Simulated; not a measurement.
# The 1T-PtSSe bilayer (AA) under a gate, part 3 of 3

Wanted: Fermi level and gate voltage of the 1T-PtSSe bilayer (AA) as it is charged.

Plane-wave DFT, PBE-D3(BJ), built-in PAW (the session's first sound run).

So far. Step 8 (Gated layer, added electrons -1×10¹³ per cm², start …): Against the uncharged case this takes -0.89 V.

### 9. Gated layer, added electrons -3×10¹³ per cm², start atoms

File input.yaml:

```yaml
crystal:
  lattice:
    - [3.6466109197, 0.0, 0.0]
    - [-1.8233054599, 3.1580576942, 0.0]
    - [0.0, 0.0, 44.6967649719]
  atoms:
    - { symbol: Se, position: [0.6666666667, 0.3333333333, 0.4172561484] }
    - { symbol: Pt, position: [0.0, 0.0, 0.4474876671] }
    - { symbol: S, position: [0.3333333333, 0.6666666667, 0.474093038] }
    - { symbol: Se, position: [0.6666666667, 0.3333333333, 0.5261320339] }
    - { symbol: Pt, position: [0.0, 0.0, 0.5555364501] }
    - { symbol: S, position: [0.3333333333, 0.6666666667, 0.5827438516] }
  periodic: [true, true, false]
  symmetry: { detect: true }
total_charge: 0.034549
kpoints:
  mp_grid: { grid: [48, 48, 1] }
hamiltonian:
  xc: pbe
  dispersion: d3bj
scf:
  occupations: { method: fermi_dirac, width: 0.02585 }
  convergence: { dr2_threshold: 1.0e-10 }
output:
  forces: true
  eigenvalues: true
  write_potential: true
  write_density: true
  volumetric_format: npy
external_charges:
  - { charge: 0, barrier: 10, axis: 3, height: 29.547, sigma: 0.25 }
  - { charge: -0.034549, axis: 3, height: 31.047, sigma: 0.5 }
```

The run is started by

```console
> dft run input.yaml --threads 4 --pin off --max-ram 16384MiB --backend cpu --events-out ev --progress --plain --runs-dir out
```

Numbers of over 12 decimals in the logs are rounded to 6 here.

The log of the run:

```text
[...]
Crystal: 6 atoms, lattice volume = 514.737 Å³
Basis set: ecut = 420 eV, 9929 PW (Γ), exchange–correlation on 50×50×600 points (8 copies of the dense FFT grid, shifted against one another)
Bands: 48, of which v1, the nominal top of the filled ones, is band 40 counted from 1 (39 counted from 0)
Symmetry: 6 space group operations
[...]
k-points: 217 of 2304 (time reversal used)
[...]
--- Band table (eV; the first three rows and the last of 217) ---
  k-point 0: bands = [... 36 lower, -7.6415, -7.0985, -7.0985, -6.4827, -4.4673, -4.4673, -3.7710, -3.7710, ... 4 higher]
  k-point 1: bands = [... 36 lower, -7.6043, -7.0965, -7.0866, -6.4609, -4.5011, -4.4763, -3.8034, -3.7773, ... 4 higher]
  k-point 2: bands = [... 36 lower, -7.5988, -7.0910, -7.0576, -6.4034, -4.5945, -4.5024, -3.8959, -3.7957, ... 4 higher]
  k-point 216: bands = [... 36 lower, -8.4423, -8.2982, -7.9331, -7.5614, -5.9019, -5.3414, -4.6255, -4.2951, ... 4 higher]
[key lines of the parts left out:]
SCF converged after 15 iterations
Free energy (F): -37792.387835 eV
Fermi energy:    -6.236090 eV
```

It took 4.3 min on 4 threads of Arm Neoverse V1, shared host; peak memory 3.4 GiB; 17 min of CPU time.

Against the uncharged case this takes -2.42 V.

### 10. Gated layer, added electrons -6×10¹³ per cm²

input.yaml, the sections that differ from step 9:

```yaml
total_charge: 0.069097
kpoints:
  mp_grid: { grid: [48, 48, 1] }
  band_path:
    path: [[0, 0, 0], [0.5, 0, 0], [0.33333333, 0.33333333, 0], [0, 0, 0]]
    npoints: 16
output:
  forces: true
  eigenvalues: true
  dos: { projected: true, e_range: [-3, 3], de: 0.01 }
  write_potential: true
  write_density: true
  volumetric_format: npy
  elf: true
external_charges:
  - { charge: 0, barrier: 10, axis: 3, height: 29.547, sigma: 0.25 }
  - { charge: -0.069097, axis: 3, height: 31.047, sigma: 0.5 }
# crystal, hamiltonian, scf: as in step 9
```

The log of the run:

```text
[...]
Crystal: 6 atoms, lattice volume = 514.737 Å³
Basis set: ecut = 420 eV, 9929 PW (Γ), exchange–correlation on 50×50×600 points (8 copies of the dense FFT grid, shifted against one another)
Bands: 48, of which v1, the nominal top of the filled ones, is band 40 counted from 1 (39 counted from 0)
Symmetry: 6 space group operations
[...]
k-points: 217 of 2304 (time reversal used)
[...]
--- Band table (eV; the first three rows and the last of 217) ---
  k-point 0: bands = [... 36 lower, -8.7094, -8.1884, -8.1884, -7.5878, -5.6017, -5.6017, -4.8649, -4.8649, ... 4 higher]
  k-point 1: bands = [... 36 lower, -8.6974, -8.1864, -8.1720, -7.5674, -5.6355, -5.6106, -4.8971, -4.8712, ... 4 higher]
  k-point 2: bands = [... 36 lower, -8.7042, -8.1809, -8.1332, -7.5130, -5.7287, -5.6365, -4.9891, -4.8898, ... 4 higher]
  k-point 216: bands = [... 36 lower, -9.5775, -9.4342, -9.0375, -8.6317, -7.0360, -6.4514, -5.7218, -5.3933, ... 4 higher]
[key lines of the parts left out:]
SCF converged after 15 iterations
Free energy (F): -37792.083032 eV
Fermi energy:    -7.388680 eV
```

Run time: 5.4 min. Hardware: 4 threads; peak memory 3.4 GiB.

Against the uncharged case this takes -4.72 V.

### 11. Gated layer, added electrons -10×10¹³ per cm²

input.yaml, as its differences from that of step 10:

```diff
@@ -14,3 +14,3 @@
   symmetry: { detect: true }
-total_charge: 0.069097
+total_charge: 0.115162
 kpoints:
@@ -36,2 +36,2 @@
   - { charge: 0, barrier: 10, axis: 3, height: 29.547, sigma: 0.25 }
-  - { charge: -0.069097, axis: 3, height: 31.047, sigma: 0.5 }
+  - { charge: -0.115162, axis: 3, height: 31.047, sigma: 0.5 }
```

The log of the run:

```text
[...]
Crystal: 6 atoms, lattice volume = 514.737 Å³
Basis set: ecut = 420 eV, 9929 PW (Γ), exchange–correlation on 50×50×600 points (8 copies of the dense FFT grid, shifted against one another)
Bands: 48, of which v1, the nominal top of the filled ones, is band 40 counted from 1 (39 counted from 0)
Symmetry: 6 space group operations
[...]
k-points: 217 of 2304 (time reversal used)
[...]
--- Band table (eV; the first three rows and the last of 217) ---
  k-point 0: bands = [... 36 lower, -10.1318, -9.6590, -9.6590, -9.0742, -7.1292, -7.1292, -6.3386, -6.3386, ... 4 higher]
  k-point 1: bands = [... 36 lower, -10.1454, -9.6570, -9.6360, -9.0556, -7.1629, -7.1380, -6.3706, -6.3450, ... 4 higher]
  k-point 2: bands = [... 36 lower, -10.1802, -9.6515, -9.5838, -9.0058, -7.2560, -7.1636, -6.4620, -6.3638, ... 4 higher]
  k-point 216: bands = [... 36 lower, -11.1056, -10.9630, -10.5258, -10.0756, -8.5619, -7.9498, -7.1996, -6.8708, ... 4 higher]
[key lines of the parts left out:]
SCF converged after 15 iterations
Free energy (F): -37791.560977 eV
Fermi energy:    -8.940203 eV
```

Wall time 5.1 min (4 threads); peak memory 3.4 GiB.

Against the uncharged case this takes -7.81 V.

### 12. The series together

This step: plane-wave DFT, PBE-D3(BJ), built-in PAW; charging by gates.

The potential behind each gate is read from every run and counted from the uncharged case.

Voltage on the gate against the layer's Fermi level, from the uncharged case. The gate voltage by added electrons:

```tsv
added electrons (10¹³ per cm²)	gate voltage (V)
-10.00	-7.81
-6.00	-4.72
-3.00	-2.42
-1.00	-0.892
0.00	0
1.00	0.908
3.00	2.44
6.00	4.66
10.00	7.51
```

Charge step over voltage step between neighbouring densities. Table of total capacitance by added electrons:

```tsv
added electrons (10¹³ per cm²)	total capacitance (µF/cm²)
-8.00	2.08
-4.50	2.09
-2.00	2.09
-0.50	1.80
0.50	1.76
2.00	2.09
4.50	2.16
8.00	2.25
```

Work function of the face away from the gate. Work function of the far face against added electrons:

```tsv
added electrons (1e13 /cm²)	work function of the far face (eV)
-10.00	4.59
-6.00	4.58
-3.00	4.57
-1.00	4.55
0.00	4.41
1.00	4.27
3.00	4.25
6.00	4.26
10.00	4.29
```

By hand: 10¹³ electrons per cm² are 0.001 e/Å², which by Gauss's law end a field of 0.181 V/Å. At 10×10¹³ holes per cm² the field towards a gate is 1.810 V/Å, which over the 5 Å from the outer atoms would drop 9.05 V; the run needs 7.81 V.

### 13. Varying the input

This step: plane-wave DFT, PBE-D3(BJ), built-in PAW.

A run with a changed input: it repeats the earlier run at 1 × 10¹³ added electrons per cm² with scf.lower_state_search to standard and basis.ecutwfc to 700 eV.

input.yaml, the sections that differ from step 11:

```yaml
total_charge: -0.011516
kpoints:
  mp_grid: { grid: [48, 48, 1] }
scf:
  occupations: { method: fermi_dirac, width: 0.02585 }
  convergence: { dr2_threshold: 1.0e-10 }
  lower_state_search: standard
output:
  forces: true
  eigenvalues: true
  write_potential: true
  write_density: true
  volumetric_format: npy
external_charges:
  - { charge: 0, barrier: 10, axis: 3, height: 29.547, sigma: 0.25 }
  - { charge: 0.011516, axis: 3, height: 31.047, sigma: 0.5 }
basis:
  ecutwfc: "700 eV"
# crystal, hamiltonian: as in step 11
```

The log of the run:

```text
[...]
Crystal: 6 atoms, lattice volume = 514.737 Å³
Basis set: ecut = 700 eV, 21607 PW (Γ), exchange–correlation on 64×64×800 points (8 copies of the dense FFT grid, shifted against one another)
Bands: 49, of which v1, the nominal top of the filled ones, is band 40 counted from 1 (39 counted from 0)
Symmetry: 6 space group operations
[...]
k-points: 217 of 2304 (time reversal used)
[...]
SCF iter   1: F=—  HF=-37794.768296 eV  |F-HF|=—  |Δ(HF+E_count)|=         —  Δρ=4.42e-2  dr2=1.18e1  ethr=3.10e-3  ⟨swp⟩=19.6  Hψ=79316  notcnv=0  defer=1
[...]
SCF iter  17: F=-37792.684443 eV  HF=-37792.684443 eV  |F-HF|=5.17e-10  |Δ(HF+E_count)|=  3.64e-11  Δρ=3.56e-8  dr2=9.64e-12  ethr=1.00e-12  ⟨swp⟩=9.1  Hψ=65551  notcnv=0
SCF 1 converged in 17 iterations: F = -37792.684443 eV  dr2 = 9.64e-12
[...]
SCF converged after 17 iterations
Free energy (F): -37792.684443 eV
[...]
Internal energy: -37792.683472 eV  (E = F + TS)
E sigma→0 (E₀):  -37792.683957 eV
Entropy (-TS):   -0.000971 eV (-0.162 meV/atom)
Fermi energy:    -4.419639 eV
[...]
--- Forces (eV/Å), atoms and charges each counted from 1 ---
  atom   1  Se     0.00000000    -0.00000000    -0.00905520
  atom   2  Pt    -0.00000000     0.00000000     0.01306452
  atom   3  S      0.00000000     0.00000000    -0.00663746
  atom   4  Se    -0.00000000    -0.00000000    -0.00372360
  atom   5  Pt    -0.00000000    -0.00000000     0.00530016
  atom   6  S     -0.00000000     0.00000000    -0.00372944
  external charge   1     0.00000000     0.00000000     0.00582227
  external charge   2     0.00000000     0.00000000    -0.00104163
  max |Σ_I F_I| component, the external charges' with the atoms': 3.95e-7 eV/Å
--- Band table (eV; the first three rows and the last of 217) ---
  k-point 0: bands = [... 36 lower, -6.1345, -5.6752, -5.6752, -5.0322, -2.9722, -2.9722, -2.3374, -2.3374, ... 5 higher]
  k-point 1: bands = [... 36 lower, -6.1280, -5.6731, -5.6685, -5.0086, -3.0061, -2.9813, -2.3701, -2.3436, ... 5 higher]
  k-point 2: bands = [... 36 lower, -6.1267, -5.6675, -5.6519, -4.9471, -3.0995, -3.0078, -2.4633, -2.3617, ... 5 higher]
  k-point 216: bands = [... 36 lower, -6.9445, -6.7998, -6.4857, -6.1621, -4.4034, -3.8868, -3.1899, -2.8504, ... 5 higher]
```

Run time: 11 min. Hardware: 4 threads; peak memory 6.9 GiB; 46 min of CPU time.

This step gave:

```yaml
energy_at_zero_smearing: -37792.6840 eV
potential_beyond_the_upper_barrier_and_gate_less_the_barrier_from_the_fermi_level: 4.574 eV
```

```tsv
quantity	this run	earlier run	difference
potential beyond the upper barrier and gate, less the barrier, from the Fermi level (eV)	4.574	4.574	3.2e-4
```

Nothing in the table moves by 0.01 in its unit.

### 14. Varying the input

This step: plane-wave DFT, PBE-D3(BJ), built-in PAW, but for the change named below.

Another changed input: it repeats the earlier run at 1 × 10¹³ added electrons per cm² with scf.occupations.method from fermi_dirac to methfessel_paxton, scf.occupations.width from 0.02585 to 0.1 and hamiltonian.dispersion from d3bj to d3bjatm.

input.yaml, as its differences from that of step 13:

```diff
@@ -19,7 +19,6 @@
   xc: pbe
-  dispersion: d3bj
+  dispersion: d3bjatm
 scf:
-  occupations: { method: fermi_dirac, width: 0.02585 }
+  occupations: { method: methfessel_paxton, width: 0.1 }
   convergence: { dr2_threshold: 1.0e-10 }
-  lower_state_search: standard
 output:
@@ -33,3 +32 @@
   - { charge: 0.011516, axis: 3, height: 31.047, sigma: 0.5 }
-basis:
-  ecutwfc: "700 eV"
```

The log of the run:

```text
[...]
Crystal: 6 atoms, lattice volume = 514.737 Å³
Basis set: ecut = 420 eV, 9929 PW (Γ), exchange–correlation on 50×50×600 points (8 copies of the dense FFT grid, shifted against one another)
Bands: 49, of which v1, the nominal top of the filled ones, is band 40 counted from 1 (39 counted from 0)
Symmetry: 6 space group operations
[...]
k-points: 217 of 2304 (time reversal used)
[...]
SCF iter   1: F=—  HF=-37794.656584 eV  |F-HF|=—  |Δ(HF+E_count)|=         —  Δρ=4.42e-2  dr2=1.18e1  ethr=3.10e-3  ⟨swp⟩=17.3  Hψ=74082  notcnv=0  defer=94
[...]
SCF iter  17: F=-37792.571545 eV  HF=-37792.571545 eV  |F-HF|=2.62e-10  |Δ(HF+E_count)|=  2.04e-10  S|Δr|=    0.00e0  Δρ=1.59e-8  dr2=3.72e-12  ethr=1.00e-12  ⟨swp⟩=9.3  Hψ=65244  notcnv=0
SCF 1 converged in 17 iterations: F = -37792.571545 eV  dr2 = 3.72e-12
[...]
SCF converged after 17 iterations
Stability not checked: this state was not tested for a lower state beside it, because cold or Methfessel-Paxton smearing, or corrected tetrahedra, fill the levels in a way that the test cannot read (fill_not_monotonic; see scf.lower_state_search)
[...]
Free energy (F): -37792.571545 eV
[...]
Internal energy: -37792.572847 eV  (E = F + TS)
E sigma→0 (E₀):  -37792.571871 eV
Entropy (-TS):   0.001302 eV (0.217 meV/atom)
Fermi energy:    -4.393181 eV
[...]
--- Forces (eV/Å), atoms and charges each counted from 1 ---
  atom   1  Se     0.00000000    -0.00000000    -0.01999362
  atom   2  Pt    -0.00000000     0.00000000     0.01363298
  atom   3  S     -0.00000000     0.00000000    -0.02014115
  atom   4  Se     0.00000000    -0.00000000     0.00638613
  atom   5  Pt     0.00000000    -0.00000000     0.01688368
  atom   6  S      0.00000000     0.00000000    -0.00154812
  external charge   1     0.00000000     0.00000000     0.00582129
  external charge   2     0.00000000     0.00000000    -0.00104160
  max |Σ_I F_I| component, the external charges' with the atoms': 4.20e-7 eV/Å
--- Band table (eV; the first three rows and the last of 217) ---
  k-point 0: bands = [... 36 lower, -6.1328, -5.6767, -5.6767, -5.0324, -2.9709, -2.9709, -2.3388, -2.3388, ... 5 higher]
  k-point 1: bands = [... 36 lower, -6.1266, -5.6747, -5.6701, -5.0088, -3.0048, -2.9801, -2.3714, -2.3449, ... 5 higher]
  k-point 2: bands = [... 36 lower, -6.1251, -5.6690, -5.6536, -4.9473, -3.0983, -3.0066, -2.4646, -2.3630, ... 5 higher]
  k-point 216: bands = [... 36 lower, -6.9425, -6.7980, -6.4863, -6.1635, -4.4016, -3.8874, -3.1911, -2.8509, ... 5 higher]
```

Elapsed: 5.3 min, on 4 threads; peak memory 3.4 GiB.

Numbers from this step:

| Property | Result |
| --- | --- |
| energy at zero smearing | -37792.5719 eV |
| potential beyond the upper barrier and gate, less the barrier, from the Fermi level | 4.545 eV |

```tsv
quantity	this run	earlier run	difference
potential beyond the upper barrier and gate, less the barrier, from the Fermi level (eV)	4.545	4.574	-0.029
```

It moves by -0.0291 eV.

### 15. What came out

```json
{
  "gap with uncharged gates": "0.346 eV",
  "gate voltage at 10×10¹³ holes per cm²": "-7.81 V",
  "gate voltage at 10×10¹³ electrons per cm²": "+7.51 V",
  "total capacitance near 8×10¹³ holes per cm²": "2.08 µF/cm²"
}
```

In words: Putting 10×10¹³ holes per cm² on the layer takes -7.81 V on the gate; how far the Fermi level moves against the bands is taken for single layers without spin and with an even electron count alone. Between the first holes and the first electrons the voltage runs over 1.80 V: the drop across the plates for that charge, plus the way of the Fermi level through the region of the 0.35 eV gap. The zero of the voltage lies where the smearing puts the uncharged Fermi level. Plates 5 Å apart would give 1.77 µF/cm² in vacuum; the computed total runs from 1.8 to 2.25 µF/cm². A value over that of the plates means that the screening charge has its centre outside the outer atoms; a low density of states works the other way. Few carriers sample few k-points, so the slopes at the lowest densities depend on the mesh and on the temperature. The gates are charged sheets behind model barriers, not atoms. Spin-orbit coupling is left out, which matters for the bands of elements this heavy. After relaxation neighbouring layers come as close as 2.3 Å along the normal, so they are bonded in part and no longer a van der Waals stack.

[Logs are printed without paths, hosts, clocks, repeated set-up lines and the standing remarks that a program may print on its own settings, such as how far it seeks lower states.]

[Hosts, paths, dates, database ids (printed as entryN), source tags and the programs' standing remarks are cut or masked in the printed files.]

[Maps of the electrostatic potential energy from the program leave out the sawtooth potential of an applied field or a dipole correction, so their vacuum need not be flat; planar profiles and work functions include it.]
